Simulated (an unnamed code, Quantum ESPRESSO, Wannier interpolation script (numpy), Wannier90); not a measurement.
**free-standing square Rh monolayer, spacing 3.069 A: anisotropy of the anomalous Hall effect**

Aim: see how the Hall vector of free-standing square Rh monolayer, spacing 3.069 A follows the direction of the moments.

Method: PBE, plane waves, spinors with spin–orbit coupling; Wannier interpolation on the unnamed code's states.

### 1. The structure

The cell holds 1 atom: 1 Rh. Its edges and angles: a = 3.069 Å, b = 3.069 Å, c = 14.000 Å, α = 90.0°, β = 90.0°, γ = 90.0°. model lattice. Vacuum lies along c.

Coordinates:

```cif
data_structure
_symmetry_space_group_name_H-M 'P 1'
_symmetry_Int_Tables_number 1
_cell_length_a 3.0690
_cell_length_b 3.0690
_cell_length_c 14.0000
_cell_angle_alpha 90.000
_cell_angle_beta 90.000
_cell_angle_gamma 90.000
_cell_volume 131.86
loop_
_atom_site_label
_atom_site_type_symbol
_atom_site_fract_x
_atom_site_fract_y
_atom_site_fract_z
_atom_site_occupancy
Rh1 Rh 0.00000 0.00000 0.50000 1
```

 

### 2. The state with spin–orbit coupling, the unnamed code

Without spin–orbit coupling the anomalous Hall conductivity of a collinear magnet vanishes, so the run uses two-component states. It also sets the energy scale for the windows of the Wannier step. With the coupling on, the direction of the moments lowers the symmetry and decides which components may be finite. A path through the zone is solved too, as a test for the model.

Starting order: parallel moments, majority spin along (0.00, 0.00, 1.00).

input.yaml reads:

```yaml
crystal:
  lattice:
    - [3.069, 0.0, 0.0]
    - [0.0, 3.069, 0.0]
    - [0.0, 0.0, 14.0]
  atoms:
    - { symbol: Rh, position: [0.0, 0.0, 0.5], spin: 1.0, spin_axis: [0.0, 0.0, 1.0] }
kpoints:
  mp_grid: { grid: [7, 7, 1] }
  band_path:
    path: [[0.0, 0.0, 0.0], [0.0, 0.5, 0.0], [0.5, 0.5, 0.0], [0.0, 0.0, 0.0]]
    npoints: 15
scf:
  occupations: { method: fermi_dirac, width: 0.05 }
  n_extra_bands: 11
  max_iter: 120
hamiltonian:
  xc: pbe
  pseudopotentials: { kind: nc_fr }
magnetization:
  noncollinear: true
  spin_orbit: true
basis:
  ecutwfc: 960.0
output:
  write_bands: true
  eigenvalues: true
checkpoint:
  write: ck
```

The run is started by

```sh
> dft run input.yaml --threads 2 --pin off --max-ram 6144MiB --backend cpu --events-out ev --progress --plain --runs-dir out
```

Numbers of over 12 decimals in the logs are rounded to 6 here.

The program printed:

```text
Warning: basis.ecutwfc = 960 eV is below the records' recommended 1197.300995 eV, and the density's cutoff is lower with it unless basis.ecutrho_ratio is high enough to keep the records' density cutoff: compare with a run at a higher cutoff
scf.n_extra_bands = 11 over 17 filled bands (N_el = 17.0): the run solves 28 bands
Engine: dft, x86_64-unknown-linux-gnu
Pseudopotentials: kind: nc_fr
[...]
k-point 0: bands = [... 13 lower, -3.3184, -3.0944, -2.8134, -2.5556, -2.0534, -1.8718, -1.4559, -0.1069, ... 7 higher]
  k-point 1: bands = [... 13 lower, -3.5095, -3.1531, -2.9566, -2.4728, -2.3344, -1.9245, -1.6190, 0.3789, ... 7 higher]
  k-point 2: bands = [... 13 lower, -3.1248, -2.9160, -2.8792, -2.8191, -2.1915, -1.9538, -1.8904, 1.5531, ... 7 higher]
  k-point 9: bands = [... 13 lower, -2.9602, -2.8816, -2.1685, -2.0059, -1.3773, 2.0149, 2.3732, 3.8165, ... 7 higher]
[key lines of the parts left out:]
SCF converged after 16 iterations
Magnetization: |M| = 1.6904 μB,  M = (-0.0000, -0.0000, +1.6904) μB
Free energy (F): -3188.063585 eV
Fermi energy:    -2.239777 eV
```

Wall time 54 s (2 threads of Intel Xeon at 2.70GHz, shared host); peak memory 0.92 GiB.

This step gave:

```
Fermi energy  : -2.240 eV
magnetization : 1.690 μB
```

The run ends ferromagnetic, in the typed pattern.

The cutoff lies under the one recommended for these potentials, to save time; total energies need not be converged at it.

### 3. Overlaps and projections

The dense sums are done on a tight-binding model made from this coarse mesh. The frozen window covers the Fermi energy, where the model has to be best; the outer window reaches high to give the trial orbitals states to project on.

Trial orbitals: Rh 5s, Rh 5p and Rh 4d (18 spinor functions). The windows are counted from the Fermi energy of the run before: outer to 38.0 eV above it, frozen to 3.0 eV.

input.yaml, the sections that differ from step 2:

```yaml
kpoints:
  mp_grid: { grid: [7, 7, 1] }
checkpoint:
  read: ck
  post_process_only: true
output:
  wannier:
    kmesh: [5, 5, 1]
    projections:
      - { species: Rh, l: s, shell: 5 }
      - { species: Rh, l: p, shell: 5 }
      - { species: Rh, l: d, shell: 4 }
    seedname: w
    disentanglement: { window: [-5.45, 35.76], frozen_window: [-5.45, 0.76] }
# crystal, scf, hamiltonian, magnetization, basis: as in step 2
```

The program printed:

```text
[...]
Rh: the file doesn't list 5p, so it is added from the neutral free atom
[...]
Crystal: 1 atoms, lattice volume = 131.863 Å³
Basis set: ecut = 960 eV, 8879 PW (Γ)
Bands: 28, of which v1, the nominal top of the filled ones, is band 17 counted from 1 (16 counted from 0)
Symmetry: 8 space group operations + 8 with time reversal
[...]
k-points: 10 of 49 (time reversal used)
[...]
--- Band table (eV; the first three rows and the last of 10) ---
  k-point 0: bands = [... 13 lower, -3.3184, -3.0944, -2.8134, -2.5556, -2.0534, -1.8718, -1.4559, -0.1069, ... 7 higher]
  k-point 1: bands = [... 13 lower, -3.5095, -3.1531, -2.9566, -2.4728, -2.3344, -1.9245, -1.6190, 0.3789, ... 7 higher]
  k-point 2: bands = [... 13 lower, -3.1248, -2.9160, -2.8792, -2.8191, -2.1915, -1.9538, -1.8904, 1.5531, ... 7 higher]
  k-point 9: bands = [... 13 lower, -2.9602, -2.8816, -2.1685, -2.0059, -1.3773, 2.0149, 2.3732, 3.8165, ... 7 higher]
[key lines of the parts left out:]
Magnetization: |M| = 1.6904 μB,  M = (-0.0000, -0.0000, +1.6904) μB
Free energy (F): -3188.063585 eV
Fermi energy:    -2.239777 eV
```

It took 3.9 min on 2 threads; peak memory 2.2 GiB.

The run wrote the overlaps, projections and energies for the next step.

### 4. Berry-phase sums

The Berry curvature peaks sharply where spin–orbit coupling splits states near the Fermi energy, so the sum is repeated on finer meshes, and a temperature smooths the occupation step.

A script picks the subspace from the projections, lowers the spread by a short descent, and takes spin and orbital operators from the orthonormalised projections. Pairs of states closer than 0.02 eV are damped in the spin and orbital sums (the key broadening serves the optics alone). Meshes are rounded to multiples of the Wannier mesh, and the results are averaged over the point group, which imposes its zeros and equalities. The tops of the windows are set anew from the energies on the Wannier mesh. The cell holds 14.0 Å along the normal, vacuum included. Logs give S/cm of that cell; tables and results give the sheet's conductance, and components with a current or field along the normal have no meaning. The axis is that of the majority spin, which the programs print as a positive magnetization.

berry.in reads:

```
seed = w
model = projections
fermi_energy = -2.23978
temperature = 300
threads = 2
electrons = 9
moments = -0.000 0.000 1.348
meshes = 55 55 1  115 115 1  170 170 1
reduce_mesh = true
outer_window = -5.45 35.72
frozen_window = -5.45 0.76
subspace_iterations = 15
spread_steps = 150
start = atomic
broadening = 0.2
plane = -0.5 -0.5 -0.0  1 0 0  0 1 0
plane_points = 61
node_window = 0.2
node_mesh = 14
tight_binding_limit = true
bands_file = bands.tsv
path = 0 0 0  0 0.5 0  0.5 0.5 0  0 0 0
check_window = 1.5
```

The run is started by

```sh
> python berry.py berry.in
```

The program printed:

```text
Wannier interpolation of Berry-phase quantities

 bands 158, functions 18, k-points 25 (5 5 1), neighbours 6
 states in the outer window: 119 to 149; frozen: 10 to 14
 subspace: Omega_I = 15.7009 A^2 after 15 iterations; least singular value of the projections 1.16e-01; spread descent 150 steps; share on the trial orbitals 0.9360
 total spread 20.2302 A^2
   n      centre (A)                     spread (A^2)
   1   -0.0067    0.0024    6.1183     1.3518
   2    0.0086   -0.0035    7.8985     1.3975
   3    0.0069   -0.0037    7.8919     1.3578
   4    0.0024    0.0004    6.0969     1.4000
   5    0.4999    0.4951    6.9872     1.2112
   6   -0.5154   -0.5097    7.0055     1.2288
[...]
sums are averaged over 16 operations of the point group (8 with time reversal)
 Fermi level of the model for 9 electrons at 300 K: -2.2361 eV (+4 meV from the typed one)

 bands on the path within 1.5 eV of the Fermi level: miss against the run's own, r.m.s. 8.4 meV, largest 73 meV (687 levels)
 model ready after 5 s

 anomalous Hall conductivity at the Fermi level (S/cm)
   mesh            T = 0: yz          zx          xy    |  T: yz          zx          xy       seconds   points summed
   55   55    1          0.0         0.0       454.5  |         0.0         0.0       380.6       1.1      3025
  115  115    1          0.0         0.0       447.8  |         0.0         0.0       383.1       0.8      1950
  170  170    1          0.0         0.0       442.2  |         0.0         0.0       382.4       1.7      4275
 mesh 55 55 1: spin Hall z:xy x:yz y:zx     150.7      -0.7      -1.1; orbital     494.3    -203.4    -191.0; Nernst   0.000   0.000   1.168
 mesh 115 115 1: spin Hall z:xy x:yz y:zx     148.8      -0.7      -1.0; orbital     497.1    -203.4    -192.0; Nernst   0.000   0.000   1.175
 mesh 170 170 1: spin Hall z:xy x:yz y:zx     148.8      -0.7      -1.0; orbital     497.3    -203.4    -192.5; Nernst   0.000   0.000   1.186
 without the off-diagonal position elements, mesh 115 115 1, at T:         0.0         0.0       385.2
 largest part removed by the averaging on the shifted mesh 55 55 1 (noise of model and mesh): ahc 0, shc 1, ohc 2

 at the Fermi level, T = 300 K: states below 9.000, density of states 3.710 /eV a cell
 anomalous Nernst conductivity yz zx xy (A/(m K)):     0.000     0.000     1.186
 plasma energies xx yy zz (eV):    2.894    2.894    0.000
 spin moment of the model (muB):    0.000    0.000    1.641
 orbital moment about the atoms (muB):   0.0000   0.0000   0.3614
 spin Hall conductivity ((hbar/e) S/cm); rows current, columns field
   x         0.0        0.0        0.0
             0.0        0.0       -0.7
             0.0        1.0        0.0
   y         0.0        0.0        0.7
             0.0        0.0        0.0
            -1.0        0.0        0.0
   z         0.0      148.8        0.0
          -148.8        0.0        0.0
             0.0        0.0        0.0
 orbital (atom-centred) Hall conductivity ((hbar/e) S/cm); rows current, columns field
   x         0.0        0.0        0.0
             0.0        0.0     -203.4
             0.0      192.5        0.0
   y         0.0        0.0      203.4
             0.0        0.0        0.0
          -192.5        0.0        0.0
   z         0.0      497.3        0.0
          -497.3        0.0        0.0
             0.0        0.0        0.0
[...]
curvature map on 61 x 61 points: largest |Omega| x y z (A^2)        0.0        0.0      190.9

 touching points of neighbouring bands within 0.2 eV: 26 found (1 s; the search isn't exhaustive)
    k (fractional)              lower band  E-EF (eV)  Chern number
   0.2324   0.2405   0.0000       10      -0.133 line or unresolved
  -0.3781   0.1636   0.0000        9       0.051 line or unresolved
   0.1646  -0.3756   0.0000        9       0.047 line or unresolved
   0.2473  -0.2155   0.0000       10      -0.125 line or unresolved
  -0.2153   0.2467   0.0000       10      -0.125 line or unresolved
  -0.1964   0.2841   0.0000        9      -0.109 line or unresolved
   0.2862  -0.1983   0.0000        9      -0.108 line or unresolved
  -0.2850  -0.1975   0.0000        9      -0.109 line or unresolved
  -0.1951  -0.2841   0.0000        9      -0.108 line or unresolved
  -0.1399   0.4860   0.0000        9       0.148 line or unresolved
   0.4807  -0.1402   0.0000        9       0.147 line or unresolved
   0.4617   0.1420   0.0000        9       0.139 line or unresolved
   0.1426   0.4576   0.0000        9       0.137 line or unresolved
  -0.1249   0.1498   0.0000        9      -0.170 line or unresolved
  -0.2462  -0.2253   0.0000       10      -0.131 line or unresolved
  -0.1599  -0.0947   0.0000        9      -0.182 line or unresolved
   0.1666   0.0406   0.0000        9      -0.199 line or unresolved
   0.0565   0.1654   0.0000        9      -0.195 line or unresolved
   0.1982  -0.2956   0.0000        9      -0.099 line or unresolved
  -0.2854   0.1978   0.0000        9      -0.108 line or unresolved
  -0.0403  -0.3495   0.0000        9       0.089 line or unresolved
  -0.3503  -0.0372   0.0000        9       0.096 line or unresolved
   0.1980   0.2963   0.0000        9      -0.098 line or unresolved
   0.2963   0.1980   0.0000        9      -0.097 line or unresolved
  -0.2169   0.2243   0.0000       10      -0.115 line or unresolved
   0.2339  -0.2139   0.0000       10      -0.119 line or unresolved

 done after 11 s
```

Elapsed: 12 s, on 2 threads; peak memory 0.32 GiB; 16 s of CPU time.

The model follows the run's bands within 1.5 eV of the Fermi energy to 8.4 meV r.m.s. and 73 meV at worst, inside the 50 and 400 meV that were set as limits.

On the meshes from coarse to fine the Hall conductance at 300 K reads 1.375, 1.384 and 1.382 e²/h. The last step changes it by under 1 %, so at the Fermi energy the sum has settled for this model.

On the meshes from coarse to fine the spin Hall component z:xy at 300 K reads 0.545, 0.538 and 0.538 (hbar/e) e²/h. The last step changes it by under 1 %, so at the Fermi energy the sum has settled for this model.

T = 300 K, mesh [170, 170, 1]. The anomalous Hall conductivity, xy by shift of the Fermi energy, zero at the neutral filling:

| shift of the Fermi energy (eV) | anomalous Hall conductivity, xy (e²/h) |
| --- | --- |
| -1.50 | 0.309 |
| -1.35 | -0.492 |
| -1.20 | -1.53 |
| -1.05 | -2.31 |
| -0.95 | -2.67 |
| -0.80 | -2.17 |
| -0.65 | -2.48 |
| -0.50 | -0.757 |
| -0.35 | -0.089 |
| -0.20 | 0.812 |
| -0.05 | 1.52 |
| 0.00 | 1.38 |
| 0.05 | 0.928 |
| 0.20 | 1.83 |
| 0.35 | 0.734 |
| 0.50 | 0.209 |
| 0.65 | 0.133 |
| 0.80 | 0.102 |
| 0.95 | 0.083 |
| 1.05 | 0.073 |
| 1.20 | 0.063 |
| 1.35 | 0.053 |
| 1.50 | 0.046 |

T = 300 K, mesh [170, 170, 1]. Spin Hall conductivity, z:xy against shift of the Fermi energy, zero at the neutral filling:

| shift of the Fermi energy (eV) | spin Hall conductivity, z:xy ((hbar/e) e²/h) |
| --- | --- |
| -1.50 | -0.015 |
| -1.35 | -0.057 |
| -1.20 | -0.102 |
| -1.05 | 0.3 |
| -0.95 | 0.501 |
| -0.80 | -0.395 |
| -0.65 | -0.351 |
| -0.50 | -0.216 |
| -0.35 | 0.11 |
| -0.20 | 0.295 |
| -0.05 | 0.556 |
| 0.00 | 0.538 |
| 0.05 | 0.356 |
| 0.20 | 0.687 |
| 0.35 | 0.072 |
| 0.50 | 0.119 |
| 0.65 | 0.109 |
| 0.80 | 0.095 |
| 0.95 | 0.085 |
| 1.05 | 0.078 |
| 1.20 | 0.071 |
| 1.35 | 0.064 |
| 1.50 | 0.058 |

### 5. The state with spin–orbit coupling, the unnamed code

The moments are set along another axis, and the chain is run anew.

Starting order: parallel moments, majority spin along (1.00, 0.00, 0.00).

input.yaml, the sections that differ from step 3:

```yaml
crystal:
  lattice:
    - [3.069, 0.0, 0.0]
    - [0.0, 3.069, 0.0]
    - [0.0, 0.0, 14.0]
  atoms:
    - { symbol: Rh, position: [0.0, 0.0, 0.5], spin: 1.0, spin_axis: [1.0, 0.0, 0.0] }
kpoints:
  mp_grid: { grid: [7, 7, 1] }
  band_path:
    path: [[0.0, 0.0, 0.0], [0.0, 0.5, 0.0], [0.5, 0.5, 0.0], [0.0, 0.0, 0.0]]
    npoints: 15
output:
  write_bands: true
  eigenvalues: true
checkpoint:
  write: ck
# scf, hamiltonian, magnetization, basis: as in step 3
```

The run is started by

```sh
> dft run input.yaml --threads 2 --pin off --max-ram 6144MiB --backend cpu --events-out ev --progress --plain --runs-dir out
```

The program printed:

```text
[...]
Crystal: 1 atoms, lattice volume = 131.863 Å³
Basis set: ecut = 960 eV, 8879 PW (Γ)
Bands: 28, of which v1, the nominal top of the filled ones, is band 17 counted from 1 (16 counted from 0)
Symmetry: 4 space group operations + 4 with time reversal
[...]
k-points: 16 of 49
Projection manifold: j_resolved (fully-relativistic pseudo-atomic orbitals)
[...]
k-point 0: bands = [... 13 lower, -3.2109, -3.1520, -2.8059, -2.5692, -1.9774, -1.9502, -1.4199, -0.1045, ... 7 higher]
  k-point 1: bands = [... 13 lower, -3.4144, -3.1961, -2.9411, -2.5090, -2.2699, -1.9640, -1.5779, 0.3814, ... 7 higher]
  k-point 2: bands = [... 13 lower, -3.1565, -2.9264, -2.8937, -2.7407, -2.1706, -2.0004, -1.8331, 1.5552, ... 7 higher]
  k-point 15: bands = [... 13 lower, -2.9662, -2.9079, -2.1560, -1.9708, -1.3783, 2.0228, 2.3771, 3.8283, ... 7 higher]
[key lines of the parts left out:]
SCF converged after 17 iterations
Magnetization: |M| = 1.6990 μB,  M = (+1.6990, +0.0000, -0.0000) μB
Free energy (F): -3188.065404 eV
Fermi energy:    -2.231179 eV
```

The job ended after 55 s (2 threads; peak memory 0.96 GiB; 1.8 min of CPU time).

Read from the output:

```
Fermi energy  : -2.231 eV
magnetization : 1.699 μB
```

The run ends ferromagnetic, in the typed pattern.

### 6. The Wannier set

The Wannier step is made anew for this run.

Trial orbitals: Rh 5s, Rh 5p and Rh 4d (18 spinor functions). The windows are counted from the Fermi energy of the run before: outer to 38.0 eV above it, frozen to 3.0 eV.

input.yaml, the sections that differ from step 5:

```yaml
kpoints:
  mp_grid: { grid: [7, 7, 1] }
checkpoint:
  read: ck
  post_process_only: true
output:
  wannier:
    kmesh: [5, 5, 1]
    projections:
      - { species: Rh, l: s, shell: 5 }
      - { species: Rh, l: p, shell: 5 }
      - { species: Rh, l: d, shell: 4 }
    seedname: w
    disentanglement:
      window: [-5.45, 35.77]
      frozen_window: [-5.45, 0.77]
      conv_tol: 1.0e-07
      mix: 1.0
    minimise: true
    conv_tol: 1.0e-05
    max_iter: 1500
    write_tb: true
    ahc: { kmesh: [15, 15, 1], sigma_tolerance_s_per_cm: 50.0 }
# crystal, scf, hamiltonian, magnetization, basis: as in step 5
```

The program printed:

```text
[...]
Rh: the file doesn't list 5p, so it is added from the neutral free atom
[...]
Crystal: 1 atoms, lattice volume = 131.863 Å³
Basis set: ecut = 960 eV, 8879 PW (Γ)
Bands: 28, of which v1, the nominal top of the filled ones, is band 17 counted from 1 (16 counted from 0)
Symmetry: 4 space group operations + 4 with time reversal
[...]
k-points: 16 of 49
[...]
k-point 2: bands = [... 13 lower, -3.1565, -2.9264, -2.8937, -2.7407, -2.1706, -2.0004, -1.8331, 1.5552, ... 7 higher]
  k-point 15: bands = [... 13 lower, -2.9662, -2.9079, -2.1560, -1.9708, -1.3783, 2.0228, 2.3771, 3.8283, ... 7 higher]
Wannier search: line search 1 of at most 1500: gauge-dependent spread (as the search counts it) 11.0597486 Å², largest recent change 2.9e0 Å² and fall left 6.1e-2 Å² against conv_tol 1.0e-5 Å², 0 stops escaped
[key lines of the parts left out:]
Magnetization: |M| = 1.6990 μB,  M = (+1.6990, +0.0000, +0.0000) μB
Free energy (F): -3188.065404 eV
Fermi energy:    -2.231179 eV
```

It took 5.3 min on 2 threads; peak memory 2.3 GiB.

Numbers from this step:

```yaml
gauge_invariant_spread: 16.66 Å²
total_spread: 21.15 Å²
line_searches_of_the_spread: 49
subspace_iterations: 62
mean_miss_of_frozen_states_between_mesh_points: 0.01899 eV
```

[end of part 1 of 2]

[Logs and program files are shortened in this print: banners, set-up blocks, solver, clock and traceback lines can be left out without a mark of their own.]

[Logs are printed without paths, hosts, clocks, repeated set-up lines and the standing remarks that a program may print on its own settings, such as how far it seeks lower states.]

[Hosts, paths, dates, database ids (printed as entryN), source tags and the programs' standing remarks are cut or masked in the printed files.]

[Where a cell is said to come from a database of computed structures, the database is the Materials Project.]

[Lattice constants of own cells that a recipe calls measured were typed without a cited source.]

[This study's Quantum ESPRESSO runs used version 7.5.]
